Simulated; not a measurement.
# Cl on Al(110): change of the work function, part 3 of 6

How does Cl on the top site change the work function of Al(110) as the layer fills?

Plane-wave DFT, PBE, built-in PAW (the session's first sound run).

So far, work function, upper face (eV): step 2 (the clean slab) 3.99; step 3 (46 atoms, coverage 0.111 ML, cell 3x3) 4.51.

## 4. Adsorbate added, k-mesh 4×5×1, coverage 0.25 ML

System of this step: Cl/Al(110). The cell holds 21 atoms: 20 Al and 1 Cl. Cell: a = 8.100 Å, b = 5.728 Å, c = 25.976 Å, α = 90.0°, β = 90.0°, γ = 90.0°. Vacuum lies along c.

Another coverage, to see how the dipoles act on each other as their distance changes.

input.yaml reads:

```yaml
crystal:
  lattice:
    - [8.1, 0.0, 0.0]
    - [0.0, 5.7275649276, 0.0]
    - [0.0, 0.0, 25.9760817459]
  atoms:
    - { symbol: Al, position: [0.0, 0.0, 0.3464725777] }
    - { symbol: Al, position: [0.25, 0.25, 0.4015960272] }
    - { symbol: Al, position: [0.0, 0.0, 0.4555927252] }
    - { symbol: Al, position: [0.25, 0.25, 0.5124152194] }
    - { symbol: Al, position: [0.0, 0.0, 0.5633868067] }
    - { symbol: Al, position: [0.0, 0.5, 0.3464725777] }
    - { symbol: Al, position: [0.25, 0.75, 0.4015960272] }
    - { symbol: Al, position: [0.0, 0.5, 0.4555927252] }
    - { symbol: Al, position: [0.25, 0.75, 0.5124152194] }
    - { symbol: Al, position: [0.0, 0.5, 0.5633868067] }
    - { symbol: Al, position: [0.5, 0.0, 0.3464725777] }
    - { symbol: Al, position: [0.75, 0.25, 0.4015960272] }
    - { symbol: Al, position: [0.5, 0.0, 0.4555927252] }
    - { symbol: Al, position: [0.75, 0.25, 0.5124152194] }
    - { symbol: Al, position: [0.5, 0.0, 0.5633868067] }
    - { symbol: Al, position: [0.5, 0.5, 0.3464725777] }
    - { symbol: Al, position: [0.75, 0.75, 0.4015960272] }
    - { symbol: Al, position: [0.5, 0.5, 0.4555927252] }
    - { symbol: Al, position: [0.75, 0.75, 0.5124152194] }
    - { symbol: Al, position: [0.5, 0.5, 0.5633868067] }
    - { symbol: Cl, position: [0.0, 0.0, 0.6535274223] }
kpoints:
  mp_grid: { grid: [4, 5, 1] }
hamiltonian:
  xc: pbe
scf:
  occupations: { method: fermi_dirac, width: 0.1 }
  convergence: { dr2_threshold: 1.0e-08 }
efield:
  axis: 3
  dipole_correction: true
  ramp_position: 0.97
  ramp_width: 0.06
relax:
  f_tol: 0.02
  max_steps: 60
  constraints: [{ sites: [0, 1, 5, 6, 10, 11, 15, 16] }]
output:
  bader: true
  dos: { projected: true, e_range: [-8, 4] }
  write_potential: true
  write_density: true
  volumetric_format: npy
  elf: true
```

Started as:

```sh
$ dft run input.yaml --threads 4 --pin off --max-ram 6144MiB --backend cpu --events-out ev --progress --plain --runs-dir out
```

Numbers of over 12 decimals in the logs are rounded to 6 here.

What it wrote:

```text
[...]
Crystal: 21 atoms, lattice volume = 1205.116 Å³
Basis set: ecut = 420 eV, 23627 PW (Γ), exchange–correlation on 120×80×360 points (8 copies of the dense FFT grid, shifted against one another)
Bands: 55, of which v1, the nominal top of the filled ones, is band 34 counted from 1 (33 counted from 0)
Symmetry: 4 space group operations
[...]
k-points: 9 of 20
[...]
SCF iter   1: F=—  HF=-11826.106526 eV  |F-HF|=—  |Δ(HF+E_count)|=         —  Δρ=1.35e-3  dr2=1.06e-1  ethr=1.77e-3  p=-0.306 e·Å  D=-4.59e-2 V/Å  ΔV_dip=1.19 eV  dr2_dipole=5.52e-3  V_vac-E_F(+/−)=5.13/3.93 eV  ⟨swp⟩=10.7  Hψ=3171  notcnv=0  defer=1
[...]
SCF iter   8: F=-11826.094382 eV  HF=-11826.094382 eV  |F-HF|=1.50e-8  |Δ(HF+E_count)|=   6.15e-8  Δρ=3.45e-7  dr2=2.67e-9  ethr=1.49e-11  p=-0.334 e·Å  D=-5.02e-2 V/Å  ΔV_dip=1.30 eV  dr2_dipole=1.98e-11  V_vac-E_F(+/−)=5.31/4.00 eV  ⟨swp⟩=20.3  Hψ=3970  notcnv=0
SCF 1 converged in 8 iterations: F = -11826.094382 eV  dr2 = 2.67e-9
[...]
relax step   1: F+E_penalty+E_count = -11826.09438241 eV  Δ(F+E_penalty+E_count) = +0.000e0 eV  max|allowed force component| = 1.532e0 eV/Å  Δτ_max = 0.0000 Å  (8 SCF iters, accepted)
[...]
SCF iter   8: F=-11826.234819 eV  HF=-11826.234819 eV  |F-HF|=4.92e-9  |Δ(HF+E_count)|=   4.04e-8  Δρ=2.88e-7  dr2=1.52e-9  ethr=1.49e-11  p=-0.285 e·Å  D=-4.27e-2 V/Å  ΔV_dip=1.11 eV  dr2_dipole=1.73e-10  V_vac-E_F(+/−)=5.11/4.00 eV  ⟨swp⟩=16.6  Hψ=3536  notcnv=0
SCF 2 converged in 8 iterations: F = -11826.234819 eV  dr2 = 1.52e-9
relax step   2: F+E_penalty+E_count = -11826.23481876 eV  Δ(F+E_penalty+E_count) = -1.404e-1 eV  max|allowed force component| = 7.108e-1 eV/Å  Δτ_max = 0.1171 Å  (8 SCF iters, accepted)
SCF iter   1: F=—  HF=-11826.266749 eV  |F-HF|=—  |Δ(HF+E_count)|=         —  Δρ=1.05e-3  dr2=4.56e-2  ethr=2.35e-4  p=-0.285 e·Å  D=-4.27e-2 V/Å  ΔV_dip=1.11 eV  dr2_dipole=9.48e-3  V_vac-E_F(+/−)=5.11/4.00 eV  ⟨swp⟩=2.9  Hψ=1145  notcnv=0  defer=15
[...]
SCF iter   7: F=-11826.255666 eV  HF=-11826.255666 eV  |F-HF|=2.26e-8  |Δ(HF+E_count)|=   1.74e-7  Δρ=4.58e-7  dr2=3.57e-9  ethr=1.49e-11  p=-0.236 e·Å  D=-3.54e-2 V/Å  ΔV_dip=0.92 eV  dr2_dipole=2.05e-11  V_vac-E_F(+/−)=4.92/4.00 eV  ⟨swp⟩=15.4  Hψ=4010  notcnv=0
SCF 3 converged in 7 iterations: F = -11826.255666 eV  dr2 = 3.57e-9
[...]
relax step   3: F+E_penalty+E_count = -11826.25566634 eV  Δ(F+E_penalty+E_count) = -2.085e-2 eV  max|allowed force component| = 3.564e-1 eV/Å  Δτ_max = 0.0549 Å  (7 SCF iters, accepted)
[...]
relax step   4: F+E_penalty+E_count = -11826.26147042 eV  Δ(F+E_penalty+E_count) = -5.804e-3 eV  max|allowed force component| = 3.061e-2 eV/Å  Δτ_max = 0.0421 Å  (7 SCF iters, accepted)
SCF iter   1: F=—  HF=-11826.261215 eV  |F-HF|=—  |Δ(HF+E_count)|=         —  Δρ=1.15e-4  dr2=2.82e-4  ethr=7.56e-6  p=-0.254 e·Å  D=-3.81e-2 V/Å  ΔV_dip=0.99 eV  dr2_dipole=1.72e-7  V_vac-E_F(+/−)=4.99/4.00 eV  ⟨swp⟩=2.1  Hψ=972  notcnv=0  defer=1
[...]
SCF iter   5: F=-11826.261554 eV  HF=-11826.261554 eV  |F-HF|=6.52e-8  |Δ(HF+E_count)|=   3.58e-7  Δρ=7.31e-7  dr2=8.70e-9  ethr=1.49e-11  p=-0.252 e·Å  D=-3.78e-2 V/Å  ΔV_dip=0.98 eV  dr2_dipole=3.69e-10  V_vac-E_F(+/−)=4.98/4.00 eV  ⟨swp⟩=10.8  Hψ=3946  notcnv=0
SCF 5 converged in 5 iterations: F = -11826.261554 eV  dr2 = 8.70e-9
relax step   5: F+E_penalty+E_count = -11826.26155437 eV  Δ(F+E_penalty+E_count) = -8.395e-5 eV  max|allowed force component| = 4.489e-3 eV/Å  Δτ_max = 0.0090 Å  (5 SCF iters, accepted)
[...]
SCF converged after 5 iterations
Free energy (F): -11826.261554 eV
[...]
Internal energy: -11825.955944 eV  (E = F + TS)
E sigma→0 (E₀):  -11826.108749 eV
Entropy (-TS):   -0.305611 eV (-14.553 meV/atom)
Fermi energy:    -0.835122 eV
Dipole field:    D = -0.037806 V/Å  (p = -0.251782 e·Å, saw-weighted, corrected)
Work function:   Φ+ = 4.9792 eV   Φ− = 3.9971 eV
[...]
--- Forces (eV/Å), atoms counted from 1 ---
  atom   1  Al     0.00000000     0.00000000     0.19996651
  atom   2  Al     0.04614715    -0.00540337    -0.17434287
  atom   3  Al     0.00000000     0.00000000    -0.00181427
  atom   4  Al    -0.00043207     0.00076270    -0.00009803
  atom   5  Al     0.00000000     0.00000000     0.00267357
  atom   6  Al     0.00000000     0.00000000     0.21801604
  atom   7  Al     0.04614715     0.00540337    -0.17434287
  atom   8  Al     0.00000000     0.00000000    -0.00448895
  atom   9  Al    -0.00043207    -0.00076270    -0.00009803
  atom  10  Al     0.00000000     0.00000000    -0.00004319
  atom  11  Al     0.00000000     0.00000000     0.14608555
  atom  12  Al    -0.04614715    -0.00540337    -0.17434287
  atom  13  Al     0.00000000     0.00000000    -0.00104775
  atom  14  Al     0.00043207     0.00076270    -0.00009803
  atom  15  Al     0.00000000     0.00000000    -0.00025643
  atom  16  Al     0.00000000     0.00000000     0.13733541
  atom  17  Al    -0.04614715     0.00540337    -0.17434287
  atom  18  Al     0.00000000     0.00000000    -0.00237938
  atom  19  Al     0.00043207    -0.00076270    -0.00009803
  atom  20  Al     0.00000000     0.00000000     0.00267864
  atom  21  Cl     0.00000000     0.00000000     0.00102329
  max |Σ_I F_I| component: 1.46e-5 eV/Å
--- Band table (eV; the first three rows and the last of 9) ---
  k-point 0: bands = [... 30 lower, -1.8900, -1.6941, -1.5254, -1.2777, -0.7875, -0.4434, -0.1575, -0.1542, ... 17 higher]
  k-point 1: bands = [... 30 lower, -1.5500, -1.5163, -1.3066, -1.0699, -0.8520, -0.7383, -0.6379, -0.6257, ... 17 higher]
  k-point 2: bands = [... 30 lower, -1.0563, -1.0405, -0.8786, -0.7008, -0.5933, -0.2564, -0.2185, -0.1460, ... 17 higher]
  k-point 8: bands = [... 30 lower, -1.6778, -1.4014, -0.7969, -0.6942, -0.5425, -0.4219, -0.1593, -0.0542, ... 17 higher]
--- Relaxed structure (5 steps of the walk, 5 accepted, 0 SCFs on fresh bases) ---
  F+E_penalty+E_count = -11826.26155437 eV   max|allowed force component| = 4.489e-3 eV/Å
  atoms:
    - { symbol: Al, position: [0.0, 0.0, 0.3464725777] }
    - { symbol: Al, position: [0.25, 0.25, 0.4015960272] }
    - { symbol: Al, position: [0.0, 0.0, 0.455654] }
    - { symbol: Al, position: [0.246422, 0.246933, 0.513276] }
    - { symbol: Al, position: [0.0, 0.0, 0.569692] }
    - { symbol: Al, position: [0.0, 0.5, 0.3464725777] }
    - { symbol: Al, position: [0.25, 0.75, 0.4015960272] }
    - { symbol: Al, position: [0.0, 0.5, 0.454735] }
    - { symbol: Al, position: [0.246422, 0.753067, 0.513276] }
    - { symbol: Al, position: [0.0, 0.5, 0.560912] }
    - { symbol: Al, position: [0.5, 0.0, 0.3464725777] }
    - { symbol: Al, position: [0.75, 0.25, 0.4015960272] }
    - { symbol: Al, position: [0.5, 0.0, 0.456351] }
    - { symbol: Al, position: [0.753578, 0.246933, 0.513276] }
    - { symbol: Al, position: [0.5, 0.0, 0.563717] }
    - { symbol: Al, position: [0.5, 0.5, 0.3464725777] }
    - { symbol: Al, position: [0.75, 0.75, 0.4015960272] }
    - { symbol: Al, position: [0.5, 0.5, 0.456133] }
    - { symbol: Al, position: [0.753578, 0.753067, 0.513276] }
    - { symbol: Al, position: [0.5, 0.5, 0.563489] }
    - { symbol: Cl, position: [0.0, 0.0, 0.652921] }
--- Bader charges: 21 sites ---
  site symbol  charge [e]  shift [e]
     0     Al      0.0530     0.0000
     1     Al     -0.0251     0.0000
     2     Al     -0.0729     0.0000
     3     Al      0.0394     0.0000
     4     Al      0.8095     0.0002
     5     Al      0.0790     0.0002
     6     Al     -0.0251     0.0000
     7     Al     -0.1295     0.0006
     8     Al      0.0394     0.0000
     9     Al     -0.0279     0.0002
    10     Al      0.0642     0.0000
    11     Al     -0.0251     0.0000
    12     Al     -0.0847     0.0002
    13     Al      0.0394     0.0000
    14     Al      0.0629     0.0002
    15     Al      0.0527     0.0001
    16     Al     -0.0251     0.0000
    17     Al     -0.0870     0.0003
    18     Al      0.0394     0.0000
    19     Al      0.0410     0.0002
    20     Cl     -0.8177     0.0003
  estimated error of the sums over rays = 5.9e-4 e
```

It took 92 s on 4 threads of Intel Xeon Platinum 8488C (Sapphire Rapids), shared host; peak memory 2 GiB.

This run has no spin polarisation although its electron count is odd.

Relaxation path:

```csv
step,energy less that of the first step (eV),largest force component (eV/Å)
1,0.0000,1.5322
2,-0.1404,0.7108
3,-0.1613,0.3564
4,-0.1671,0.0306
5,-0.1672,0.0045
```

Forces are held to the 4 operations that the run works with; a distortion that breaks them can't arise in this run.

The atoms that moved most (Å):

```csv
atom,dx,dy,dz,length
Al5,0.000,0.000,0.164,0.164
Al10,0.000,0.000,-0.064,0.064
Al14,0.029,-0.018,0.022,0.041
Al4,-0.029,-0.018,0.022,0.041
Al19,0.029,0.018,0.022,0.041
Al9,-0.029,0.018,0.022,0.041
Al8,0.000,0.000,-0.022,0.022
Al13,0.000,0.000,0.020,0.020
```

The relaxed structure:

```xyz
21
Lattice="8.1000 0.0000 0.0000 0.0000 5.7276 0.0000 0.0000 0.0000 25.9761" Properties=species:S:1:pos:R:3
Al    0.0000    0.0000    9.0000
Al    2.0250    1.4319   10.4319
Al    0.0000    0.0000   11.8361
Al    1.9960    1.4143   13.3329
Al    0.0000    0.0000   14.7984
Al    0.0000    2.8638    9.0000
Al    2.0250    4.2957   10.4319
Al    0.0000    2.8638   11.8122
Al    1.9960    4.3132   13.3329
Al    0.0000    2.8638   14.5703
Al    4.0500    0.0000    9.0000
Al    6.0750    1.4319   10.4319
Al    4.0500    0.0000   11.8542
Al    6.1040    1.4143   13.3329
Al    4.0500    0.0000   14.6432
Al    4.0500    2.8638    9.0000
Al    6.0750    4.2957   10.4319
Al    4.0500    2.8638   11.8485
Al    6.1040    4.3132   13.3329
Al    4.0500    2.8638   14.6372
Cl    0.0000    0.0000   16.9603
```

This step gave:

- energy at zero smearing: -11826.1087 eV
- work function, upper face: 4.979 eV
- work function, lower face: 3.997 eV
- dipole along the normal: -0.2518 e·Å
- step between the vacuum levels: 0.9820 eV

The density of states has structure finer than the step of the table below, so its rows give means over 0.5 eV, whole bins alone (the curve runs from -8 to 1.98 eV). Peaks (eV: height): -4.09: 18.9, -3.34: 15.2, -3.10: 21.1, -2.44: 27.5, -1.98: 15.8, -1.71: 16.3, 0.69: 17.5.

The density of states by energy, zero at the Fermi level; means over each step:

energy (eV), density of states (states/eV a cell) and a bar from the least value:
```
     -7.5        4.5 ##
     -7.0        4.0 
     -6.5        4.8 ###
     -6.0        5.9 #######
     -5.5        7.9 ##############
     -5.0        5.9 #######
     -4.5        7.1 ###########
     -4.0        8.4 ################
     -3.5        9.7 #####################
     -3.0        9.4 ####################
     -2.5        9.9 ######################
     -2.0       10.6 ########################
     -1.5        7.5 #############
     -1.0        8.4 ################
     -0.5        7.6 #############
      0.0        8.1 ###############
      0.5       12.2 ##############################
      1.0       11.1 ##########################
      1.5        9.2 ###################
```

Projected DOS per atom over height of the atomic layer and energy from the Fermi level. Layers: Al4 Al4 Al4 Al4 Al4 Cl from below.

Ten even steps from '_' (0.02 states/eV) to '@' (4.42 states/eV), each cell a mean:
```
..__________
..______..__
..........__
....__....__
..__________
..__________
____________
____________
..______....
..____..__..
__________..
__________@@
__________==
__________..
__________..
__________..
__________..
____________
____________
____________
____________
____________
```
Columns: height of the atomic layer (Å) from 9 to 17.0 (not evenly spaced); rows upwards: energy from the Fermi level (eV) from -7.96 to 1.95.

ELF in the ca plane at fractional y = 0.000, with atoms of Al and Cl within 0.2 Å of it. It is the smooth field of the valence electrons, not physical close to the nuclei.

Values, 12 rows by 16 columns, each cell a mean:
```
0.68 0.27 0.60 0.41 0.27 0.56 0.40 0.24 0.79 0.77 0.63 0.07 0.00 0.00 0.00 0.00
0.60 0.61 0.60 0.53 0.52 0.57 0.67 0.33 0.55 0.79 0.43 0.04 0.00 0.00 0.00 0.00
0.17 0.39 0.56 0.39 0.33 0.54 0.54 0.18 0.11 0.31 0.15 0.01 0.00 0.00 0.00 0.00
0.27 0.46 0.57 0.43 0.36 0.54 0.56 0.31 0.06 0.01 0.01 0.00 0.00 0.00 0.00 0.00
0.69 0.59 0.60 0.56 0.47 0.60 0.62 0.62 0.44 0.04 0.00 0.00 0.00 0.00 0.00 0.00
0.64 0.24 0.56 0.37 0.21 0.65 0.28 0.45 0.73 0.17 0.00 0.00 0.00 0.00 0.00 0.00
0.68 0.28 0.58 0.43 0.26 0.65 0.35 0.49 0.69 0.14 0.00 0.00 0.00 0.00 0.00 0.00
0.60 0.62 0.59 0.55 0.49 0.58 0.65 0.58 0.30 0.02 0.00 0.00 0.00 0.00 0.00 0.00
0.17 0.40 0.56 0.39 0.32 0.54 0.52 0.22 0.03 0.04 0.03 0.00 0.00 0.00 0.00 0.00
0.27 0.45 0.57 0.42 0.38 0.55 0.58 0.22 0.21 0.48 0.22 0.02 0.00 0.00 0.00 0.00
0.69 0.57 0.61 0.54 0.51 0.57 0.66 0.32 0.66 0.84 0.51 0.05 0.00 0.00 0.00 0.00
0.64 0.25 0.58 0.36 0.22 0.55 0.30 0.25 0.79 0.66 0.65 0.08 0.00 0.00 0.00 0.00
```
Columns run along c (16.0 Å, from fractional 0.30 to 0.92 of the cell), rows up along a (8.1 Å). Atoms in or near the plane, at fractional coordinates: Al at (0.35, 0.00), Al at (0.46, 0.00), Al at (0.57, 0.00), Al at (0.35, 0.50), Al at (0.46, 0.50), Al at (0.56, 0.50), Cl at (0.65, 0.00).

Electrostatic potential energy in the ca plane at fractional y = 0.000, with atoms of Al and Cl within 0.2 Å of it. With pseudopotentials it is smooth inside the atoms' cores, unlike the true potential.

Ten even steps from '0' (-20 eV) to '9' (4 eV), each cell a mean:
```
61142057512411676114204100017999999999999999
74100378730014787410036510169999999999999999
87545788865457888754568876789999999999999999
98888888887788878877889999999999999999999999
99998877788888777888899999999999999999999999
99998877788888777889999999999999999999999999
99888887788888777888899999999999999999999999
88767788877677888766788999999999999999999999
75212578752125787421368999999999999999999999
62021167621202675112037899999999999999999999
51253057503531563045116899999999999999999999
61142057512421574033027899999999999999999999
74101378731014776200157899999999999999999999
87545688875457887644578999999999999999999999
98888888888788888877889999999999999999999999
99998877788888777888999999999999999999999999
99998877788888777888999999999999999999999999
99888887788888777888889999999999999999999999
88767788876677888766678988899999999999999999
75312578752135787521257742479999999999999999
62021167621202676202015200038999999999999999
51254057503521575035304000017999999999999999
```
Columns run along c (16.0 Å, from fractional 0.30 to 0.92 of the cell; values clipped at the 3rd and 97th percentile), rows up along a (8.1 Å). Atoms in or near the plane, at fractional coordinates: Al at (0.35, 0.00), Al at (0.46, 0.00), Al at (0.57, 0.00), Al at (0.35, 0.50), Al at (0.46, 0.50), Al at (0.56, 0.50), Cl at (0.65, 0.00).

Valence density in the ca plane at fractional y = 0.000, with atoms of Al and Cl within 0.2 Å of it. It is the smooth field of the valence electrons, not physical close to the nuclei.

Ten steps, logarithmic in the rise over the least value, from '0' (0.0 e/Å³) to '9' (1.6 e/Å³), each cell a mean:
```
45434555554345555543467999996310000000000000
44545555555555555554456899975210000000000000
34455555555555555555445677753100000000000000
23445555555555555554333344432100000000000000
12344555554445555544322222210000000000000000
12334555554445555543321110000000000000000000
22344555554445555544321100000000000000000000
23455555555555555555432100000000000000000000
34555555555555555555543210000000000000000000
45444555554445555544443210000000000000000000
45434555554345555433454210000000000000000000
45434555554345555543444210000000000000000000
44545555555455555554543210000000000000000000
34455555555555555555442100000000000000000000
23445555555555555554332100000000000000000000
12344555554445555544321100000000000000000000
12334555554445555543321111100000000000000000
22344555554455555544322233321000000000000000
23455555555555555554434556542100000000000000
34555555555555555555456788864210000000000000
45444555554445555544457999986310000000000000
45433555553345555543468996996310000000000000
```
Columns run along c (16.0 Å, from fractional 0.30 to 0.92 of the cell), rows up along a (8.1 Å). Atoms in or near the plane, at fractional coordinates: Al at (0.35, 0.00), Al at (0.46, 0.00), Al at (0.57, 0.00), Al at (0.35, 0.50), Al at (0.46, 0.50), Al at (0.56, 0.50), Cl at (0.65, 0.00).

The relaxation took 5 steps and lowered the energy by 0.17 eV; the largest force on the free atoms ends at 0.0045 eV/Å.

By hand: a sheet of dipoles makes a step −p/(ε₀A) in the electron's potential. With e/ε₀ = 180.95 V·Å, p = -0.2518 e·Å and A = 46.39 Å², that is −180.95 × (-0.2518) / 46.39 = +0.982 eV, and the two vacuum levels of the run differ by +0.982 eV.

The covered face has 4.98 eV, +0.98 eV against the clean one; the bare back face has moved by +0.00 eV, a measure of how thin the slab is.

[end of part 3 of 6]

[Logs are printed without paths, hosts, clocks, repeated set-up lines and the standing remarks that a program may print on its own settings, such as how far it seeks lower states.]

[Hosts, paths, dates, database ids (printed as entryN), source tags and the programs' standing remarks are cut or masked in the printed files.]

[Maps of the electrostatic potential energy from the program leave out the sawtooth potential of an applied field or a dipole correction, so their vacuum need not be flat; planar profiles and work functions include it.]
